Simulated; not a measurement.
# TeWSe monolayer, Janus: energy less the reference against strain, fitted and tested on a withheld row

System: TeWSe monolayer, Janus, 1 W, 1 Se and 1 Te in the cell.

Method: DFT PBEsol, scalar-relativistic, plane waves, PAW; PAW set soft_1. Settings shared by all rows: cutoff 420 eV, 9×9×1 k-mesh. The width is clamped, so the contraction across the strain that a free sheet shows is left out. Spin-orbit coupling is left out, which can matter for the heavy elements here. The starting cell was built on a prototype and not taken from a measurement. The PAW files were made for PBE; the program adapts parts of them to the functional of the run, but their partial waves stay those of PBE, an approximation that was not tested in this session. Only the zone centre was solved, so an instability at another wavevector cannot show here.

Energies are extrapolated to zero smearing, and E0 is that at rest; the cell is clamped and the atoms are relaxed.

Results; the value marked ? is withheld:

| strain (%) | energy less the reference (meV/atom) |
| --- | --- |
| -3 | 11.35 |
| -2 | 4.92 |
| -1 | ? |
| 0 | 0.00 |
| 1 | 1.14 |
| 2 | 4.46 |
| 3 | 9.79 |
| 4 | 17.01 |
| 5 | 25.96 |

**Question.** Choose a law, fit it, and give the withheld energy less the reference (strain = -1 %).

**Law.** Counted from rest, the energy starts with the square of the strain, and a cubic term holds the first anharmonic part. In symbols, E = c2 x² + c3 x³, x in %, with energy less the reference in meV/atom.

**Fit.** Least squares on 7 rows gives c2 = 1.1756 and c3 = -0.027676.

| strain (%) | computed | fit | computed − fit |
| --- | --- | --- | --- |
| -3 | 11.35 | 11.328 | 0.022 |
| -2 | 4.92 | 4.924 | -0.004 |
| 1 | 1.14 | 1.148 | -0.008 |
| 2 | 4.46 | 4.481 | -0.021 |
| 3 | 9.79 | 9.833 | -0.043 |
| 4 | 17.01 | 17.038 | -0.028 |
| 5 | 25.96 | 25.931 | 0.029 |

The cubic term is negative, so stretching costs less than compression of the same size.

**Prediction.** At strain = -1 % the law predicts 1.203 meV/atom. The computed value is 1.20 meV/atom, within one unit of its last digit of the prediction. The row lies between fitted rows, so this is an interpolation. The miss is of the size of the rounding of the printed values.

Wall times in the study that this comes from, which may hold more runs than are used here (PBEsol, TeWSe, 3 atoms, k-mesh 9×9×1, cutoff 420 eV), all on 4 threads of Arm Neoverse V1, shared host:

| run | runs | wall time |
| --- | --- | --- |
| cell relaxation | 3 | 8.3 to 25 s each |
| DFPT phonons | 9 | 46 to 75 s each |
| relaxation of atoms | 8 | 31 to 34 s each |

[Hosts, paths, dates, database ids (printed as entryN), source tags and the programs' standing remarks are cut or masked in the printed files.]
